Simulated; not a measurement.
## One crystal, many levels of theory: In2S3 (alpha (ferroelectric) quintuple layer)

Wanted: a ladder of band gaps for In2S3 (alpha (ferroelectric) quintuple layer), cheapest first.

Main program and level: unnamed code; density functionals, hybrids and G0W0, plane waves, PAW.

### 1. Starting point

The cell holds 5 atoms: 3 S and 2 In. Cell: a = 3.928 Å, b = 3.928 Å, c = 36.000 Å, α = 90.0°, β = 90.0°, γ = 120.0°. Vacuum lies along c.

As a file:

```cif
data_structure
_symmetry_space_group_name_H-M 'P 1'
_symmetry_Int_Tables_number 1
_cell_length_a 3.9283
_cell_length_b 3.9283
_cell_length_c 36.0000
_cell_angle_alpha 90.000
_cell_angle_beta 90.000
_cell_angle_gamma 120.000
_cell_volume 481.10
loop_
_atom_site_label
_atom_site_type_symbol
_atom_site_fract_x
_atom_site_fract_y
_atom_site_fract_z
_atom_site_occupancy
S1 S 0.00000 0.00000 0.58872 1
In2 In 0.33333 0.66667 0.55691 1
S3 S 0.33333 0.66667 0.48995 1
In4 In 0.66667 0.33333 0.44476 1
S5 S 0.00000 0.00000 0.41128 1
```

The structure was relaxed with PBE. The runs that relaxed it are not among those shown. The Coulomb interaction is cut off across the vacuum.

### 2. PBE on the 6×6×1 mesh

The cheap functional maps the bands first; the places of the edges decide which points the dearer methods must see.

This step: DFT, PBE, plane waves, PAW; PAW set soft_1.

Contents of input.yaml:

```yaml
crystal:
  lattice:
    - [3.9282506476, 0.0, 0.0]
    - [-1.9641253238, 3.4019648532, 0.0]
    - [0.0, 0.0, 36.0]
  atoms:
    - { symbol: S, position: [0.0, 0.0, 0.5887196064] }
    - { symbol: In, position: [0.3333333333, 0.6666666667, 0.556910263] }
    - { symbol: S, position: [0.3333333333, 0.6666666667, 0.4899524445] }
    - { symbol: In, position: [0.6666666667, 0.3333333333, 0.4447560755] }
    - { symbol: S, position: [0.0, 0.0, 0.4112803936] }
  periodic: [true, true, false]
kpoints:
  mp_grid: { grid: [6, 6, 1] }
  band_path:
    path:
      - [0, 0, 0]
      - [0.5, 0, 0]
      - [0.3333333333333, 0.3333333333333, 0]
      - [0, 0, 0]
    npoints: 10
hamiltonian:
  xc: pbe
  pseudopotentials: { kind: paw, paw: { folder: soft_1 } }
scf:
  occupations: { method: fermi_dirac, width: 0.02 }
  n_extra_bands: 5
output:
  eigenvalues: true
  forces: true
  stress: true
  write_density: true
  write_potential: true
  elf: true
  volumetric_format: npy
```

Run with:

```bash
$ dft run input.yaml --threads 4 --pin off --max-ram 17510MiB --backend cpu --events-out ev --progress --plain --runs-dir out
```

Numbers of over 12 decimals in the logs are rounded to 6 here.

Log:

```text
scf.n_extra_bands = 5 over 22 filled bands (N_el = 44.0): the run solves 27 bands
Engine: dft, aarch64-unknown-linux-gnu
Pseudopotentials: kind: paw
Pseudopotential: S, paw, valence charge 6, recommended cutoff 420 eV (normal), soft_1/S.paw
Pseudopotential: In, paw, valence charge 13, recommended cutoff 420 eV (normal), soft_1/In.paw
Functional definition: PBE
  parameter kappa = 0.804
  parameter beta = 0.066725
  exchange = pbe_x(kappa = kappa, mu = beta*pi^2/3)
  correlation = pbe_c(beta = beta)
Crystal: 5 atoms, lattice volume = 481.096 Å³
Basis set: ecut = 420 eV, 9529 PW (Γ), exchange–correlation on 54×54×486 points (8 copies of the dense FFT grid, shifted against one another)
Bands: 27, of which v1, the nominal top of the filled ones, is band 22 counted from 1 (21 counted from 0)
Symmetry: 6 space group operations
Space group: P3m1 (ITA 156), of the structure as read, at distance tolerance 7.8e-5 Å
k-points: 7 of 36 (time reversal used)
Non-local potential: S, projectors of the file, l = 0: 2, l = 1: 2, l = 2: 1
Non-local potential: In, projectors of the file, l = 0: 2, l = 1: 2, l = 2: 2, l = 3: 1
PAW form: soft (Blöchl's): semilocal exchange-correlation on the pseudo side does not see the compensation charge
PAW one-centre angular grid: S, 110 points (default); XC on 64 Gauss nodes
PAW one-centre angular grid: In, 590 points (default); XC on 64 Gauss nodes
Initial density: superposition of atomic densities (neutral atoms: chi_scale 0, normalization atom)
Initial wavefunctions: pseudopotential atomic-orbital guess
Functional: x = pbe(κ = 0.804, μ = 0.219515), c = pbe(β = 0.066725)
SCF iter   1: F=—  HF=-13906.019818 eV  |F-HF|=—  |Δ(HF+E_count)|=         —  Δρ=2.13e-2  dr2=4.88e0  ethr=3.10e-3  ⟨swp⟩=17.0  Hψ=1647  notcnv=0
preconditioner: auto → Resta (q_TF=auto, 1.831 Å⁻¹)  ε∞=1.8  [insulator: Δε(μ)=2.303 eV  Ē_g=12.724 eV  σ=0.020 eV  W_gap=1.00  n_scr=20 (ndim 8)  ℏωp=11.2 eV  f_vac=0.715  D(μ)=0.00/eV (n_scr^D=0)  ε∞_Penn≈1.8  vacuum switching on, ρ_ref=1.2e-2 e/Å³]
SCF iter   2: F=—  HF=-13905.022918 eV  |F-HF|=—  |Δ(HF+E_count)|=   9.97e-1  Δρ=1.10e-2  dr2=4.50e0  ethr=3.10e-3  ⟨swp⟩=6.1  Hψ=592  notcnv=0  defer=7
preconditioner: auto → LDOS  [insulator: Δε(μ)=0.624 eV  Ē_g=12.774 eV  σ=0.020 eV  W_gap=0.51  n_scr=20 (ndim 8)  ℏωp=11.2 eV  f_vac=0.719  D(μ)=1.42/eV (n_scr^D=8)  ε∞_Penn≈1.8  β→1.0]
SCF iter   3: F=—  HF=-13904.752219 eV  |F-HF|=—  |Δ(HF+E_count)|=   2.71e-1  Δρ=5.10e-3  dr2=3.87e-1  ethr=3.10e-3  ⟨swp⟩=4.0  Hψ=330  notcnv=0  defer=6
SCF iter   4: F=—  HF=-13904.903975 eV  |F-HF|=—  |Δ(HF+E_count)|=   1.52e-1  Δρ=5.64e-3  dr2=1.10e0  ethr=8.80e-4  ⟨swp⟩=5.0  Hψ=513  notcnv=0  defer=7  recentre
SCF iter   5: F=—  HF=-13904.726379 eV  |F-HF|=—  |Δ(HF+E_count)|=   1.78e-1  Δρ=2.53e-3  dr2=1.26e-1  ethr=8.80e-4  ⟨swp⟩=5.1  Hψ=522  notcnv=0  defer=6
SCF iter   6: F=—  HF=-13904.713062 eV  |F-HF|=—  |Δ(HF+E_count)|=   1.33e-2  Δρ=7.83e-4  dr2=9.21e-3  ethr=2.87e-4  ⟨swp⟩=3.7  Hψ=390  notcnv=0  defer=7
SCF iter   7: F=—  HF=-13904.711772 eV  |F-HF|=—  |Δ(HF+E_count)|=   1.29e-3  Δρ=3.60e-4  dr2=1.45e-3  ethr=2.09e-5  ⟨swp⟩=4.0  Hψ=446  notcnv=0  defer=7
SCF iter   8: F=—  HF=-13904.711558 eV  |F-HF|=—  |Δ(HF+E_count)|=   2.14e-4  Δρ=1.53e-4  dr2=4.91e-4  ethr=3.29e-6  ⟨swp⟩=2.3  Hψ=345  notcnv=0  defer=7
SCF iter   9: F=—  HF=-13904.711504 eV  |F-HF|=—  |Δ(HF+E_count)|=   5.38e-5  Δρ=4.49e-5  dr2=8.61e-6  ethr=1.12e-6  ⟨swp⟩=2.9  Hψ=308  notcnv=0  defer=7
SCF iter  10: F=—  HF=-13904.711660 eV  |F-HF|=—  |Δ(HF+E_count)|=   1.56e-4  Δρ=2.22e-5  dr2=2.37e-6  ethr=1.96e-8  ⟨swp⟩=3.0  Hψ=442  notcnv=0  defer=7
SCF iter  11: F=—  HF=-13904.711662 eV  |F-HF|=—  |Δ(HF+E_count)|=   2.24e-6  Δρ=9.87e-6  dr2=3.30e-7  ethr=5.38e-9  ⟨swp⟩=2.9  Hψ=399  notcnv=0  defer=7
SCF iter  12: F=-13904.711663 eV  HF=-13904.711663 eV  |F-HF|=3.83e-8  |Δ(HF+E_count)|=   6.49e-7  Δρ=2.98e-6  dr2=6.90e-8  ethr=2.27e-10  ⟨swp⟩=28.4  Hψ=2455  notcnv=0
SCF 1 converged in 12 iterations: F = -13904.711663 eV  dr2 = 6.90e-8
[...]
NSCF: frozen V_eff on 31 k-points
WARN: The input density's exchange-correlation potential varies sharply where the density is thin. Do not read a vacuum level from v_tot or v_xc, or from such a field of the output density. On a cell that repeats whose density bears no net charge and no dipole along the vacuum's axis use v_es (v_loc + v_h of the components); under efield.dipole_correction with no amplitude use v_es + v_field, which holds any external [...]
SCF converged after 12 iterations
Free energy (F): -13904.711663 eV
Harris-Foulkes:  -13904.711663 eV  (|F-HF|=3.83e-8)
Internal energy: -13904.711663 eV  (E = F + TS)
E sigma→0 (E₀):  -13904.711663 eV
Fermi energy:    -5.735382 eV
--- Per-component energies (eV) ---
  E_band       = -667.586194
  E_kinetic    = 751.190254
  E_local      = -85551.223447  (includes V_loc(G=0)·N_el)
  E_nonlocal   = 759.466494
  E_hartree    = 42191.999458
  E_xc         = -548.922832
  E_vxc        = -422.263163  (∫ρ·V_xc dr)
  E_paw        = -10248.218298  (= ΣΔE_a)
  E_vpaw       = -588.792489  (= ΣTr[D̂ρ^β])
  E_aug_tail   = 0.000292  (compensation charges beyond the density's cutoff)
  E_ewald      = 38740.996417
  E_smearing   = -0.000000  (= −TS)
  E_closure    = -0.000000  (closes the sum)
  Σ components = -13904.711663   (vs F -13904.711663, Δ=0.00e0)
--- Forces (eV/Å), atoms counted from 1 ---
  atom   1  S     -0.00000000     0.00000000    -0.00023731
  atom   2  In     0.00000000    -0.00000000     0.00274624
  atom   3  S     -0.00000000     0.00000000    -0.00445236
  atom   4  In    -0.00000000     0.00000000    -0.00037022
  atom   5  S      0.00000000    -0.00000000     0.00229960
  max |Σ_I F_I| component: 1.41e-5 eV/Å
--- 2D stress c σ (N/m, compression-positive) ---
        0.030862      -0.000000       0.000000
       -0.000000       0.030862       0.000000
        0.000000       0.000000       0.000000
  P = ½ c Tr σ = 0.0309 N/m
--- Band table (eV; the first three rows and the last of 7) ---
  k-point 0: bands = [... 18 lower, -6.7154, -6.7154, -6.4112, -6.4112, -5.1723, -3.7083, -2.0896 (-2.0896°), -1.1151, ... 1 higher]
  k-point 1: bands = [... 18 lower, -7.2441, -7.1595, -6.7775, -6.3350, -4.3412, -3.0722, -2.0051 (-2.0051°), -1.2300, ... 1 higher]
  k-point 2: bands = [... 18 lower, -7.8749, -7.7440, -6.8056, -6.4053, -4.0614, -3.4855, -2.6832, -0.9165, ... 1 higher]
  k-point 6: bands = [... 18 lower, -8.3569, -8.2989, -7.6706, -6.4843, -3.4061, -3.2729, -1.8680, -0.9529, ... 1 higher]
  ° read free of the cell's end (the report's vacuum.weakly_bound_levels)
```

Wall time 7 s (4 threads of Arm Neoverse V2, shared host); peak memory 0.77 GiB; 27 s of CPU time.

This step gave:

| Property | Result |
| --- | --- |
| filled bands | 22 |
| gap | 1.163 eV |
| valence top at | k = (0.000, 0.167, 0.000) |
| conduction bottom at | Γ |
| least direct gap | 1.239 eV |
| cell height | 36 Å |
| thickness between outer atoms | 6.388 Å |
| ionisation potential (top face) | 5.627 eV |
| electron affinity (top face) | 4.465 eV |

The gap is indirect, with the least direct gap 0.08 eV higher.

### 3. PBE+SOC on the 6×6×1 mesh

Spin-orbit coupling can split or shift the edges; a non-collinear run measures by how much.

This step: DFT, PBE with spin-orbit coupling, plane waves, PAW; PAW set soft_1.

Edit input.yaml of step 2 so:

```diff
@@ -23,6 +23,9 @@
   xc: pbe
-  pseudopotentials: { kind: paw, paw: { folder: soft_1 } }
+  pseudopotentials: { kind: paw_fr, paw: { folder: soft_1 } }
 scf:
   occupations: { method: fermi_dirac, width: 0.02 }
-  n_extra_bands: 5
+  n_extra_bands: 10
+magnetization:
+  noncollinear: true
+  spin_orbit: true
 output:
```

Log:

```text
[...]
non-collinear run that drives no moment, with spin-orbit: no starting moment large enough to seed its density (crystal.atoms[].spin), no starting occupations that ask for one, no magnetisation constraint and no magnetic field, so the semilocal B_xc is pinned to zero
Crystal: 5 atoms, lattice volume = 481.096 Å³
Basis set: ecut = 420 eV, 9529 PW (Γ), exchange–correlation on 54×54×486 points (8 copies of the dense FFT grid, shifted against one another)
Bands: 54, of which v1, the nominal top of the filled ones, is band 44 counted from 1 (43 counted from 0)
Symmetry: 6 space group operations + 6 with time reversal
[...]
k-points: 7 of 36 (time reversal used)
Projection manifold: j_resolved (fully-relativistic pseudo-atomic orbitals)
[...]
atom   2  In     0.00000000    -0.00000000     0.00130670
  atom   3  S     -0.00000000     0.00000000    -0.00073044
  atom   4  In     0.00000000     0.00000000    -0.00245257
  atom   5  S      0.00000000    -0.00000000     0.00757920
  max |Σ_I F_I| component: 5.32e-5 eV/Å
--- 2D stress c σ (N/m, compression-positive) ---
       -0.011537      -0.000000       0.000000
       -0.000000      -0.011537       0.000000
        0.000000       0.000000       0.000000
  P = ½ c Tr σ = -0.0115 N/m
--- Band table (eV; the first three rows and the last of 7) ---
  k-point 0: bands = [... 40 lower, -6.4366, -6.4366, -6.3831, -6.3831, -5.1704, -5.1704, -3.7084, -3.7084, ... 6 higher]
  k-point 1: bands = [... 40 lower, -6.7882, -6.7619, -6.3336, -6.3320, -4.3401, -4.3374, -3.0901, -3.0558, ... 6 higher]
  k-point 2: bands = [... 40 lower, -6.8111, -6.7995, -6.4036, -6.4026, -4.0660, -4.0544, -3.4900, -3.4773, ... 6 higher]
  k-point 6: bands = [... 40 lower, -7.6706, -7.6679, -6.4883, -6.4789, -3.4279, -3.3861, -3.2782, -3.2586, ... 6 higher]
  ° read free of the cell's end (the report's vacuum.weakly_bound_levels)
[key lines of the parts left out:]
SCF converged after 10 iterations
Magnetization: |M| = 0.0000 μB,  M = (+0.0000, +0.0000, +0.0000) μB
Free energy (F): -13908.560569 eV
Fermi energy:    -5.733211 eV
```

The job ended after 52 s (4 threads; peak memory 2.1 GiB).

Numbers from this step:

```
filled bands                    : 44
gap                             : 1.162 eV
valence top at                  : k = (0.000, 0.167, 0.000)
conduction bottom at            : Γ
least direct gap                : 1.213 eV
cell height                     : 36 Å
thickness between outer atoms   : 6.388 Å
ionisation potential (top face) : 5.625 eV
electron affinity (top face)    : 4.463 eV
```

The gap is that of PBE.

### 4. HSE06 on the 3×3×1 mesh

HSE06 mixes in a quarter of exact exchange at short range. Exchange couples all pairs of k points, which makes a full band path dear, so levels are read on the mesh and at chosen points.

This step: DFT, HSE06, plane waves, PAW; PAW set soft_1.

Contents of input.yaml:

```yaml
crystal:
  lattice:
    - [3.9282506476, 0.0, 0.0]
    - [-1.9641253238, 3.4019648532, 0.0]
    - [0.0, 0.0, 36.0]
  atoms:
    - { symbol: S, position: [0.0, 0.0, 0.5887196064] }
    - { symbol: In, position: [0.3333333333, 0.6666666667, 0.556910263] }
    - { symbol: S, position: [0.3333333333, 0.6666666667, 0.4899524445] }
    - { symbol: In, position: [0.6666666667, 0.3333333333, 0.4447560755] }
    - { symbol: S, position: [0.0, 0.0, 0.4112803936] }
  periodic: [true, true, false]
kpoints:
  mp_grid: { grid: [3, 3, 1] }
  band_path:
    path:
      - [0.0, 0.0, 0.0]
      - [0.5, 0.0, 0.0]
      - [0.3333333333, 0.3333333333, 0.0]
      - [0.0, 0.1666666667, 0.0]
    npoints: 1
hamiltonian:
  xc: hse06
  pseudopotentials: { kind: paw, paw: { folder: soft_1 } }
scf:
  occupations: { method: fixed }
  n_extra_bands: 5
  convergence: { dr2_threshold: 1.0e-10 }
output:
  eigenvalues: true
```

Log:

```text
[...]
davidson cushion auto → on  (no smearing: the cushion is to keep the highest requested band from converging to the state above it; pin scf.eigensolver.cushion to override)
Crystal: 5 atoms, lattice volume = 481.096 Å³
Basis set: ecut = 420 eV, 9529 PW (Γ)
Bands: 27, of which v1, the nominal top of the filled ones, is band 22 counted from 1 (21 counted from 0)
Symmetry: 6 space group operations
[...]
k-points: 3 of 9 (time reversal used)
[...]
Internal energy: -13914.096098 eV  (E = F + TS)
E sigma→0 (E₀):  -13914.096098 eV
Fermi energy:    -6.990774 eV
[...]
--- Band table (eV) ---
  k-point 0: bands = [... 18 lower, -7.4090, -7.4090, -6.9908, -6.9908, -4.9143, -3.2870, -1.7360, -1.0552, ... 1 higher]
  k-point 1: bands = [... 18 lower, -8.6059, -8.4877, -7.4305, -7.0207, -3.7362, -3.1191, -2.3829, -0.4973, ... 1 higher]
  k-point 2: bands = [... 18 lower, -9.1502, -9.1297, -8.3034, -7.1056, -3.1127, -2.8541, -1.4556, -0.5708, ... 1 higher]
  the weakly bound empty levels are not read free of the cell's end (exact_exchange)
[key lines of the parts left out:]
Free energy (F): -13914.096098 eV
```

Elapsed: 48 s, on 4 threads; peak memory 1.2 GiB.

This step gave:

```yaml
gap: 2.019 eV
valence_top_at: k = (0.000, 0.167, 0.000)
conduction_bottom_at: Γ
least_direct_gap: 2.076 eV
ionisation_potential_top_face: 6.131 eV
electron_affinity_top_face: 4.112 eV
```

The gap stands +0.86 eV against PBE.

### 5. PBE0 on the 3×3×1 mesh

PBE0 differs from HSE06 by long-range exchange, so the pair shows what that tail is worth.

This step: DFT, PBE0, plane waves, PAW; PAW set soft_1.

Edit input.yaml of step 4 so:

```diff
@@ -22,3 +22,3 @@
 hamiltonian:
-  xc: hse06
+  xc: pbe0
   pseudopotentials: { kind: paw, paw: { folder: soft_1 } }
@@ -27,4 +27,7 @@
   n_extra_bands: 5
-  convergence: { dr2_threshold: 1.0e-10 }
 output:
   eigenvalues: true
+  write_density: true
+  write_potential: true
+  elf: true
+  volumetric_format: npy
```

Log:

```text
[...]
Crystal: 5 atoms, lattice volume = 481.096 Å³
Basis set: ecut = 420 eV, 9529 PW (Γ)
Bands: 27, of which v1, the nominal top of the filled ones, is band 22 counted from 1 (21 counted from 0)
Symmetry: 6 space group operations
[...]
k-points: 3 of 9 (time reversal used)
[...]
Internal energy: -13913.279194 eV  (E = F + TS)
E sigma→0 (E₀):  -13913.279194 eV
Fermi energy:    -7.363571 eV
[...]
--- Band table (eV) ---
  k-point 0: bands = [... 18 lower, -7.7928, -7.7928, -7.3636, -7.3636, -4.5889, -2.9402, -1.3928, -0.8799, ... 1 higher]
  k-point 1: bands = [... 18 lower, -8.9913, -8.8785, -7.8081, -7.3963, -3.3948, -2.7696, -2.0378, -0.1504, ... 1 higher]
  k-point 2: bands = [... 18 lower, -9.5482, -9.5314, -8.6776, -7.4848, -2.7715, -2.5013, -1.0930, -0.2196, ... 1 higher]
  the weakly bound empty levels are not read free of the cell's end (exact_exchange)
[key lines of the parts left out:]
Free energy (F): -13913.279194 eV
```

Wall time 46 s (4 threads); peak memory 1.2 GiB.

This step gave:

```yaml
gap: 2.708 eV
valence_top_at: k = (0.000, 0.167, 0.000)
conduction_bottom_at: Γ
least_direct_gap: 2.775 eV
ionisation_potential_top_face: 6.483 eV
electron_affinity_top_face: 3.775 eV
```

The gap stands +1.55 eV against PBE.

[end of part 1 of 2]

[Paths, hosts, dates, memory and timing lines, banners, echoed tables and standing remarks are left out of the program output.]

[Logs are printed without paths, hosts, clocks, repeated set-up lines and the standing remarks that a program may print on its own settings, such as how far it seeks lower states.]

[Runs of the session that timed out or met a known fault of the program may be left out.]

[Cells called generated may have been cut or substituted from an entry of the Crystallography Open Database or the Materials Project.]

[Hosts, paths, dates, database ids (printed as entryN), source tags and the programs' standing remarks are cut or masked in the printed files.]
